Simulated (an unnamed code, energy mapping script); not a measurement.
## MnSe in the zinc-blende structure: energy mapping under LDA+U (5.2 eV)

Aim: the exchange couplings of MnSe in the zinc-blende structure from the energies of a few collinear orders, and the ordering temperature that they give.

Main program and level: unnamed code; LDA with U = 5.2 eV on Mn d, ortho-atomic projectors; plane waves, U on orthogonalised atomic orbitals unless named otherwise, collinear spin, no spin–orbit coupling.

This is a report of a sequence of runs, with most program output left out.

### 1. The starting structure

The structure is cubic, space group F-43m (No. 216). The conventional cell has a = 6.053 Å, b = 6.053 Å, c = 6.053 Å, α = 90.00°, β = 90.00°, γ = 90.00°. Nearest to Mn lie 4 Se at 2.62 Å. Nearest to Se lie 4 Mn at 2.62 Å. zincblende prototype, lattice guessed from radii. Farther neighbours and most contacts between anions are not listed.

Coordinates:

```cif
data_structure
_symmetry_space_group_name_H-M 'P 1'
_symmetry_Int_Tables_number 1
_cell_length_a 4.2799
_cell_length_b 4.2799
_cell_length_c 4.2799
_cell_angle_alpha 60.000
_cell_angle_beta 60.000
_cell_angle_gamma 60.000
_cell_volume 55.43
loop_
_atom_site_label
_atom_site_type_symbol
_atom_site_fract_x
_atom_site_fract_y
_atom_site_fract_z
_atom_site_occupancy
Mn1 Mn 0.00000 0.00000 0.00000 1
Se2 Se 0.25000 0.25000 0.25000 1
```

This cell was built for the study (zincblende prototype, lattice guessed from radii), not taken from an experiment; the compound need not form in this structure.

The cell was relaxed beforehand in the unnamed code under PBE with U = 4.6 eV on Mn d, ortho-atomic projectors, from parallel moments.

The U corrects the self-interaction that lets semilocal functionals spread d and f electrons too far. Its value here is typed, not computed.

### 2. Probe run

One run in the crystal's own cell, under PBEsol with U = 4.4 eV on Mn d, ortho-atomic projectors, shows which elements keep a moment. Transition or f elements with 0.3 μB or more enter the spin model; moments induced on other atoms do not.

The input, input.yaml:

```yaml
crystal:
  lattice:
    - [0.0, 3.026340228, 3.026340228]
    - [3.026340228, 0.0, 3.026340228]
    - [3.026340228, 3.026340228, 0.0]
  atoms:
    - { symbol: Mn, position: [0.0, 0.0, 0.0], spin: 4.5 }
    - { symbol: Se, position: [0.25, 0.25, 0.25] }
magnetization:
  spin_polarized: true
kpoints:
  mp_grid: { grid: [7, 7, 7] }
hamiltonian:
  xc: pbesol
  hubbard:
    sites: [{ species: Mn, l: d, u_eff: 4.4 }]
    projectors: ortho-atomic
scf:
  occupations: { method: fermi_dirac, width: 0.05 }
output:
  eigenvalues: true
```

On the command line:

```bash
dft run input.yaml --threads 4 --pin off --max-ram 8192MiB --backend cpu --events-out ev --progress --plain --runs-dir out
```

Elapsed: 2.4 s, on 4 threads of Arm Neoverse V1, shared host; peak memory 0.36 GiB.

Spin moment in the sphere by atom:

| atom | spin moment in the sphere (μB) |
| --- | --- |
| Mn1 | 4.53 |
| Se2 | -0.01 |

The run ends ferromagnetic; Mn carries the moments.

### 3. One set of occupation matrices for all orders

A corrected shell can settle in several orbital fillings. One parallel run, with an occupation width a fifth wider than the orders use, therefore is to supply the occupation matrices. All orders start from them.

input.yaml, the sections that differ from step 2:

```yaml
hamiltonian:
  xc: lda
  hubbard:
    sites: [{ species: Mn, l: d, u_eff: 5.2 }]
    projectors: ortho-atomic
scf:
  occupations: { method: fermi_dirac, width: 0.036 }
# crystal, magnetization, kpoints, output: as in step 2
```

Run time: 2.5 s. Hardware: 4 threads; peak memory 0.35 GiB.

This step gave:

```
final state                       : ferromagnetic
electrons in the corrected shells : 5.200 e
largest moment                    : 4.53 μB
```

### 4. Run 1 (parallel; cell A, 4 atoms)

Each cell gets its own parallel run on the same mesh, so that most of the mesh error cancels in the differences.

The input, input.yaml:

```yaml
crystal:
  lattice:
    - [0.0, -3.026340228, -3.026340228]
    - [-3.026340228, 0.0, -3.026340228]
    - [3.026340228, 3.026340228, -6.052680456]
  atoms:
    - { symbol: Mn, position: [0.5, 0.5, 0.5], spin: 4.5 }
    - { symbol: Mn, position: [0.0, 0.0, 0.0], spin: 4.5 }
    - { symbol: Se, position: [0.125, 0.125, 0.625] }
    - { symbol: Se, position: [0.625, 0.625, 0.125] }
magnetization:
  spin_polarized: true
kpoints:
  mp_grid: { grid: [7, 7, 7] }
hamiltonian:
  xc: lda
  hubbard:
    sites:
      - { species: Mn, l: d, u_eff: 5.2 }
      - { site: 0, l: d, u_eff: 5.2, starting_ns: [{ spin: up, occupation_matrix: mn1_major }, { spin: down, occupation_matrix: mn1_minor }] }
      - { site: 1, l: d, u_eff: 5.2, starting_ns: [{ spin: up, occupation_matrix: mn1_major }, { spin: down, occupation_matrix: mn1_minor }] }
    projectors: ortho-atomic
    occupation_matrices:
      mn1_major:
        matrix:
          - [0.998, 0.0, 0.0, 0.0, 0.0]
          - [0.0, 0.996, 0.0, 0.0, 0.0]
          - [0.0, 0.0, 0.996, 0.0, 0.0]
          - [0.0, 0.0, 0.0, 0.998, 0.0]
          - [0.0, 0.0, 0.0, 0.0, 0.996]
      mn1_minor:
        matrix:
          - [0.019, 0.0, 0.0, 0.0, 0.0]
          - [0.0, 0.059, 0.0, 0.0, 0.0]
          - [0.0, 0.0, 0.059, 0.0, 0.0]
          - [0.0, 0.0, 0.0, 0.019, 0.0]
          - [0.0, 0.0, 0.0, 0.0, 0.059]
scf:
  occupations: { method: fermi_dirac, width: 0.03 }
output:
  eigenvalues: true
  write_density: true
  write_potential: true
  elf: true
  volumetric_format: npy
```

The job ended after 17 s (4 threads; peak memory 0.62 GiB; 63 s of CPU time).

Spin moment in the sphere by atom:

| atom | spin moment in the sphere (μB) |
| --- | --- |
| Mn1 | 4.53 |
| Mn2 | 4.53 |
| Se3 | 0.00 |
| Se4 | 0.00 |

The run ends ferromagnetic.

Spin density in the ac plane at fractional y = 0.000, with atoms of Mn within 0.2 Å of it.

Values in e/Å³, 24 rows by 14 columns, each cell a mean:
```
6.0 3.9 1.0 0.3 0.1 0.0 0.0 0.0 0.0 0.0 0.1 0.2 1.0 3.3
2.0 1.6 0.6 0.2 0.1 0.0 0.0 0.0 0.0 0.0 0.0 0.1 0.4 1.0
0.3 0.3 0.2 0.1 0.0 0.0 0.0 0.0 0.0 0.0 0.0 0.0 0.1 0.2
0.1 0.1 0.1 0.0 0.0 0.0 0.0 0.0 0.0 0.0 0.0 0.0 0.0 0.1
0.0 0.0 0.0 0.0 0.0 0.0 0.0 0.0 0.0 0.0 0.0 0.0 0.0 0.0
0.0 0.0 0.0 0.0 0.0 0.0 0.0 0.0 0.0 0.0 0.0 0.0 0.0 0.0
0.0 0.0 0.0 0.0 0.0 0.0 0.0 0.0 0.0 0.0 0.0 0.0 0.0 0.0
0.0 0.0 0.0 0.0 0.0 0.0 0.0 0.0 0.0 0.0 0.0 0.0 0.0 0.0
0.0 0.0 0.0 0.0 0.0 0.0 0.0 0.0 0.0 0.0 0.0 0.0 0.0 0.0
0.0 0.0 0.0 0.0 0.0 0.0 0.0 0.0 0.0 0.0 0.0 0.0 0.0 0.0
0.0 0.0 0.0 0.0 0.0 0.0 0.0 0.0 0.0 0.0 0.0 0.0 0.0 0.0
0.0 0.0 0.0 0.0 0.0 0.0 0.0 0.0 0.0 0.0 0.0 0.0 0.0 0.0
0.0 0.0 0.0 0.0 0.0 0.0 0.0 0.0 0.0 0.0 0.0 0.0 0.0 0.0
0.0 0.0 0.0 0.0 0.0 0.0 0.0 0.0 0.0 0.0 0.0 0.0 0.0 0.0
0.0 0.0 0.0 0.0 0.0 0.0 0.0 0.0 0.0 0.0 0.0 0.0 0.0 0.0
0.0 0.0 0.0 0.0 0.0 0.0 0.0 0.0 0.0 0.0 0.0 0.0 0.0 0.0
0.0 0.0 0.0 0.0 0.0 0.0 0.0 0.0 0.0 0.0 0.0 0.0 0.0 0.0
0.0 0.0 0.0 0.0 0.0 0.0 0.0 0.0 0.0 0.0 0.0 0.0 0.0 0.0
0.0 0.0 0.0 0.0 0.0 0.0 0.0 0.0 0.0 0.0 0.0 0.0 0.0 0.0
0.1 0.0 0.0 0.0 0.0 0.0 0.0 0.0 0.0 0.0 0.0 0.0 0.1 0.1
0.2 0.1 0.0 0.0 0.0 0.0 0.0 0.0 0.0 0.0 0.1 0.1 0.2 0.3
0.8 0.4 0.1 0.0 0.0 0.0 0.0 0.0 0.0 0.0 0.1 0.2 0.6 1.0
3.9 1.7 0.4 0.1 0.0 0.0 0.0 0.0 0.0 0.0 0.1 0.4 1.6 3.8
8.0 4.0 0.8 0.2 0.0 0.0 0.0 0.0 0.0 0.0 0.1 0.4 2.0 6.0
```
Columns run along a (4.3 Å), rows up along c (7.4 Å). Atoms in or near the plane, at fractional coordinates: Mn at (0.00, 0.00).

ELF in the ac plane at fractional y = 0.000, with atoms of Mn within 0.2 Å of it. It is the smooth field of the valence electrons, not physical close to the nuclei.

Values, 24 rows by 14 columns, each cell a mean:
```
0.83 0.75 0.49 0.22 0.16 0.27 0.37 0.41 0.38 0.28 0.17 0.19 0.46 0.72
0.60 0.57 0.38 0.19 0.14 0.17 0.21 0.24 0.23 0.19 0.15 0.14 0.25 0.45
0.24 0.25 0.19 0.14 0.14 0.12 0.10 0.09 0.09 0.09 0.11 0.13 0.14 0.17
0.26 0.26 0.26 0.27 0.23 0.14 0.07 0.04 0.03 0.04 0.08 0.15 0.23 0.26
0.63 0.65 0.64 0.60 0.49 0.29 0.13 0.04 0.02 0.03 0.08 0.21 0.41 0.55
0.78 0.80 0.81 0.78 0.71 0.55 0.33 0.10 0.03 0.03 0.10 0.29 0.55 0.70
0.78 0.79 0.78 0.78 0.76 0.67 0.51 0.22 0.07 0.04 0.11 0.33 0.59 0.71
0.76 0.71 0.63 0.68 0.76 0.73 0.64 0.38 0.14 0.05 0.11 0.32 0.60 0.72
0.77 0.71 0.57 0.60 0.73 0.76 0.70 0.49 0.23 0.07 0.09 0.27 0.57 0.71
0.77 0.77 0.70 0.69 0.76 0.78 0.73 0.56 0.30 0.10 0.08 0.20 0.48 0.68
0.73 0.78 0.79 0.79 0.80 0.78 0.73 0.57 0.32 0.12 0.08 0.13 0.34 0.57
0.62 0.72 0.77 0.78 0.78 0.75 0.69 0.51 0.30 0.12 0.07 0.09 0.20 0.40
0.37 0.51 0.62 0.66 0.67 0.63 0.54 0.37 0.21 0.10 0.06 0.05 0.09 0.18
0.16 0.25 0.35 0.41 0.43 0.39 0.33 0.21 0.12 0.06 0.04 0.04 0.05 0.08
0.04 0.07 0.11 0.14 0.16 0.15 0.12 0.08 0.05 0.03 0.02 0.02 0.02 0.03
0.02 0.03 0.04 0.05 0.06 0.06 0.05 0.04 0.03 0.02 0.02 0.02 0.02 0.02
0.03 0.03 0.04 0.05 0.06 0.06 0.06 0.04 0.03 0.03 0.03 0.03 0.03 0.03
0.06 0.06 0.08 0.12 0.16 0.17 0.16 0.12 0.08 0.06 0.06 0.07 0.07 0.07
0.10 0.10 0.14 0.21 0.28 0.33 0.32 0.25 0.18 0.12 0.10 0.11 0.12 0.12
0.13 0.14 0.19 0.30 0.41 0.48 0.49 0.43 0.33 0.21 0.15 0.13 0.14 0.14
0.19 0.14 0.18 0.32 0.48 0.56 0.58 0.55 0.45 0.28 0.16 0.14 0.20 0.23
0.44 0.27 0.15 0.25 0.46 0.60 0.63 0.61 0.53 0.32 0.16 0.19 0.39 0.50
0.75 0.57 0.27 0.18 0.35 0.55 0.62 0.62 0.55 0.34 0.17 0.27 0.58 0.75
0.88 0.75 0.43 0.18 0.23 0.44 0.54 0.56 0.51 0.33 0.17 0.27 0.62 0.83
```
Columns run along a (4.3 Å), rows up along c (7.4 Å). Atoms in or near the plane, at fractional coordinates: Mn at (0.00, 0.00).

### 5. Run 2 (compensated +−; cell A, 4 atoms)

This order reverses 6 of the 12 neighbours at 4.28 Å, 6 of the 6 neighbours at 6.05 Å and 12 of the 24 neighbours at 7.41 Å, counted for an average magnetic atom.

input.yaml: that of step 4 with these lines changed.

```diff
@@ -7,3 +7,3 @@
     - { symbol: Mn, position: [0.5, 0.5, 0.5], spin: 4.5 }
-    - { symbol: Mn, position: [0.0, 0.0, 0.0], spin: 4.5 }
+    - { symbol: Mn, position: [0.0, 0.0, 0.0], spin: -4.5 }
     - { symbol: Se, position: [0.125, 0.125, 0.625] }
@@ -20,3 +20,3 @@
       - { site: 0, l: d, u_eff: 5.2, starting_ns: [{ spin: up, occupation_matrix: mn1_major }, { spin: down, occupation_matrix: mn1_minor }] }
-      - { site: 1, l: d, u_eff: 5.2, starting_ns: [{ spin: up, occupation_matrix: mn1_major }, { spin: down, occupation_matrix: mn1_minor }] }
+      - { site: 1, l: d, u_eff: 5.2, starting_ns: [{ spin: up, occupation_matrix: mn1_minor }, { spin: down, occupation_matrix: mn1_major }] }
     projectors: ortho-atomic
```

Run time: 14 s. Hardware: 4 threads; peak memory 0.6 GiB.

Spin moment in the sphere by atom:

| atom | spin moment in the sphere (μB) |
| --- | --- |
| Mn1 | 4.50 |
| Mn2 | -4.50 |
| Se3 | 0.00 |
| Se4 | 0.00 |

The run ends antiferromagnetic, 18.18 meV a magnetic atom below the parallel order of its cell.

Spin density in the ac plane at fractional y = 0.000, with atoms of Mn within 0.2 Å of it.

Ten even steps from '0' (-7.9 e/Å³) to '9' (0.0 e/Å³), each cell a mean:
```
25899999999985
77999999999998
99999999999999
99999999999999
99999999999999
99999999999999
99999999999999
99999999999999
99999999999999
99999999999999
99999999999999
99999999999999
99999999999999
99999999999999
99999999999999
99999999999999
99999999999999
99999999999999
99999999999999
99999999999999
99999999999999
89999999999998
57999999999975
04899999999972
```
Columns run along a (4.3 Å), rows up along c (7.4 Å). Atoms in or near the plane, at fractional coordinates: Mn at (0.00, 0.00).

ELF in the ac plane at fractional y = 0.000, with atoms of Mn within 0.2 Å of it. It is the smooth field of the valence electrons, not physical close to the nuclei.

Ten even steps from '0' (0.02) to '9' (0.88), each cell a mean:
```
98521244431158
66411122211125
22111100000111
22222100000122
77765310000246
89987630000367
88888752001368
88778874101368
88668875200268
88778886300257
88999886310136
78888875310024
45677764200001
12344432100000
00111110000000
00000000000000
00000000000000
00011111000000
00123332110111
11134554321111
11135666531122
42125676531245
86213666631268
98412466531269
```
Columns run along a (4.3 Å), rows up along c (7.4 Å). Atoms in or near the plane, at fractional coordinates: Mn at (0.00, 0.00).

### 6. Order 3: parallel, cell B of 4 atoms

A new cell needs its own zero of energy.

This run holds the same structure in another cell (c 7.413 → 6.053 Å, α 73.2 → 90.0°, β 73.2 → 90.0°, γ 60.0 → 90.0°).

The input, input.yaml:

```yaml
crystal:
  lattice:
    - [0.0, -3.026340228, -3.026340228]
    - [0.0, 3.026340228, -3.026340228]
    - [6.052680456, 0.0, 0.0]
  atoms:
    - { symbol: Mn, position: [0.5, 0.5, 0.5], spin: 4.5 }
    - { symbol: Mn, position: [0.0, 0.0, 0.0], spin: 4.5 }
    - { symbol: Se, position: [0.0, 0.5, 0.75] }
    - { symbol: Se, position: [0.5, 0.0, 0.25] }
magnetization:
  spin_polarized: true
kpoints:
  mp_grid: { grid: [6, 6, 4] }
hamiltonian:
  xc: lda
  hubbard:
    sites:
      - { species: Mn, l: d, u_eff: 5.2 }
      - { site: 0, l: d, u_eff: 5.2, starting_ns: [{ spin: up, occupation_matrix: mn1_major }, { spin: down, occupation_matrix: mn1_minor }] }
      - { site: 1, l: d, u_eff: 5.2, starting_ns: [{ spin: up, occupation_matrix: mn1_major }, { spin: down, occupation_matrix: mn1_minor }] }
    projectors: ortho-atomic
    occupation_matrices:
      mn1_major:
        matrix:
          - [0.998, 0.0, 0.0, 0.0, 0.0]
          - [0.0, 0.996, 0.0, 0.0, 0.0]
          - [0.0, 0.0, 0.996, 0.0, 0.0]
          - [0.0, 0.0, 0.0, 0.998, 0.0]
          - [0.0, 0.0, 0.0, 0.0, 0.996]
      mn1_minor:
        matrix:
          - [0.019, 0.0, 0.0, 0.0, 0.0]
          - [0.0, 0.059, 0.0, 0.0, 0.0]
          - [0.0, 0.0, 0.059, 0.0, 0.0]
          - [0.0, 0.0, 0.0, 0.019, 0.0]
          - [0.0, 0.0, 0.0, 0.0, 0.059]
scf:
  occupations: { method: fermi_dirac, width: 0.03 }
output:
  eigenvalues: true
```

Wall time 11 s (4 threads); peak memory 0.53 GiB; 39 s of CPU time.

The run ends ferromagnetic. For each magnetic atom its energy differs from the parallel run of the first cell by 0.61 meV, an error that one common reference would have brought in.

### 7. Compensated +− start in cell B (4 atoms)

This order reverses 8 of the 12 neighbours at 4.28 Å, 0 of the 6 neighbours at 6.05 Å and 16 of the 24 neighbours at 7.41 Å, counted for an average magnetic atom.

input.yaml: that of step 6 with these lines changed.

```diff
@@ -7,3 +7,3 @@
     - { symbol: Mn, position: [0.5, 0.5, 0.5], spin: 4.5 }
-    - { symbol: Mn, position: [0.0, 0.0, 0.0], spin: 4.5 }
+    - { symbol: Mn, position: [0.0, 0.0, 0.0], spin: -4.5 }
     - { symbol: Se, position: [0.0, 0.5, 0.75] }
@@ -20,3 +20,3 @@
       - { site: 0, l: d, u_eff: 5.2, starting_ns: [{ spin: up, occupation_matrix: mn1_major }, { spin: down, occupation_matrix: mn1_minor }] }
-      - { site: 1, l: d, u_eff: 5.2, starting_ns: [{ spin: up, occupation_matrix: mn1_major }, { spin: down, occupation_matrix: mn1_minor }] }
+      - { site: 1, l: d, u_eff: 5.2, starting_ns: [{ spin: up, occupation_matrix: mn1_minor }, { spin: down, occupation_matrix: mn1_major }] }
     projectors: ortho-atomic
```

Wall time 9.9 s (4 threads); peak memory 0.55 GiB; 38 s of CPU time.

The run ends antiferromagnetic, 24.14 meV a magnetic atom below the parallel order of its cell.

### 8. Parallel start in cell C (6 atoms)

The parallel order again, as the reference for this cell.

The input, input.yaml:

```yaml
crystal:
  lattice:
    - [0.0, 3.026340228, 3.026340228]
    - [-3.026340228, 0.0, -3.026340228]
    - [-6.052680456, -6.052680456, 6.052680456]
  atoms:
    - { symbol: Mn, position: [0.0, 0.0, 0.0], spin: 4.5 }
    - { symbol: Mn, position: [0.333333333, 0.666666667, 0.666666667], spin: 4.5 }
    - { symbol: Mn, position: [0.666666667, 0.333333333, 0.333333333], spin: 4.5 }
    - { symbol: Se, position: [0.333333333, 0.666666667, 0.916666667] }
    - { symbol: Se, position: [0.666666667, 0.333333333, 0.583333333] }
    - { symbol: Se, position: [0.0, 0.0, 0.25] }
magnetization:
  spin_polarized: true
kpoints:
  mp_grid: { grid: [7, 7, 3] }
hamiltonian:
  xc: lda
  hubbard:
    sites:
      - { species: Mn, l: d, u_eff: 5.2 }
      - { site: 0, l: d, u_eff: 5.2, starting_ns: [{ spin: up, occupation_matrix: mn1_major }, { spin: down, occupation_matrix: mn1_minor }] }
      - { site: 1, l: d, u_eff: 5.2, starting_ns: [{ spin: up, occupation_matrix: mn1_major }, { spin: down, occupation_matrix: mn1_minor }] }
      - { site: 2, l: d, u_eff: 5.2, starting_ns: [{ spin: up, occupation_matrix: mn1_major }, { spin: down, occupation_matrix: mn1_minor }] }
    projectors: ortho-atomic
    occupation_matrices:
      mn1_major:
        matrix:
          - [0.998, 0.0, 0.0, 0.0, 0.0]
          - [0.0, 0.996, 0.0, 0.0, 0.0]
          - [0.0, 0.0, 0.996, 0.0, 0.0]
          - [0.0, 0.0, 0.0, 0.998, 0.0]
          - [0.0, 0.0, 0.0, 0.0, 0.996]
      mn1_minor:
        matrix:
          - [0.019, 0.0, 0.0, 0.0, 0.0]
          - [0.0, 0.059, 0.0, 0.0, 0.0]
          - [0.0, 0.0, 0.059, 0.0, 0.0]
          - [0.0, 0.0, 0.0, 0.019, 0.0]
          - [0.0, 0.0, 0.0, 0.0, 0.059]
scf:
  occupations: { method: fermi_dirac, width: 0.03 }
output:
  eigenvalues: true
```

The job ended after 20 s (4 threads; peak memory 0.7 GiB; 72 s of CPU time).

The run ends ferromagnetic. For each magnetic atom its energy differs from the parallel run of the first cell by 0.10 meV, an error that one common reference would have brought in.

### 9. Uncompensated ++− start in cell C (6 atoms)

This order reverses 4 of the 12 neighbours at 4.28 Å, 4 of the 6 neighbours at 6.05 Å and 12 of the 24 neighbours at 7.41 Å, counted for an average magnetic atom.

input.yaml: that of step 8 with these lines changed.

```diff
@@ -8,3 +8,3 @@
     - { symbol: Mn, position: [0.333333333, 0.666666667, 0.666666667], spin: 4.5 }
-    - { symbol: Mn, position: [0.666666667, 0.333333333, 0.333333333], spin: 4.5 }
+    - { symbol: Mn, position: [0.666666667, 0.333333333, 0.333333333], spin: -4.5 }
     - { symbol: Se, position: [0.333333333, 0.666666667, 0.916666667] }
@@ -23,3 +23,3 @@
       - { site: 1, l: d, u_eff: 5.2, starting_ns: [{ spin: up, occupation_matrix: mn1_major }, { spin: down, occupation_matrix: mn1_minor }] }
-      - { site: 2, l: d, u_eff: 5.2, starting_ns: [{ spin: up, occupation_matrix: mn1_major }, { spin: down, occupation_matrix: mn1_minor }] }
+      - { site: 2, l: d, u_eff: 5.2, starting_ns: [{ spin: up, occupation_matrix: mn1_minor }, { spin: down, occupation_matrix: mn1_major }] }
     projectors: ortho-atomic
```

It took 20 s on 4 threads; peak memory 0.72 GiB; 68 s of CPU time.

The run ends ferrimagnetic, 12.24 meV a magnetic atom below the parallel order of its cell.

(Part 1 of 2 ends here.)

[Logs and program files are shortened in this print: banners, set-up blocks, solver, clock and traceback lines can be left out without a mark of their own.]

[Logs are printed without paths, hosts, clocks, repeated set-up lines and the standing remarks that a program may print on its own settings, such as how far it seeks lower states.]

[Hosts, paths, dates, database ids (printed as entryN), source tags and the programs' standing remarks are cut or masked in the printed files.]

[Where a cell is said to come from a database of computed structures, the database is the Materials Project.]
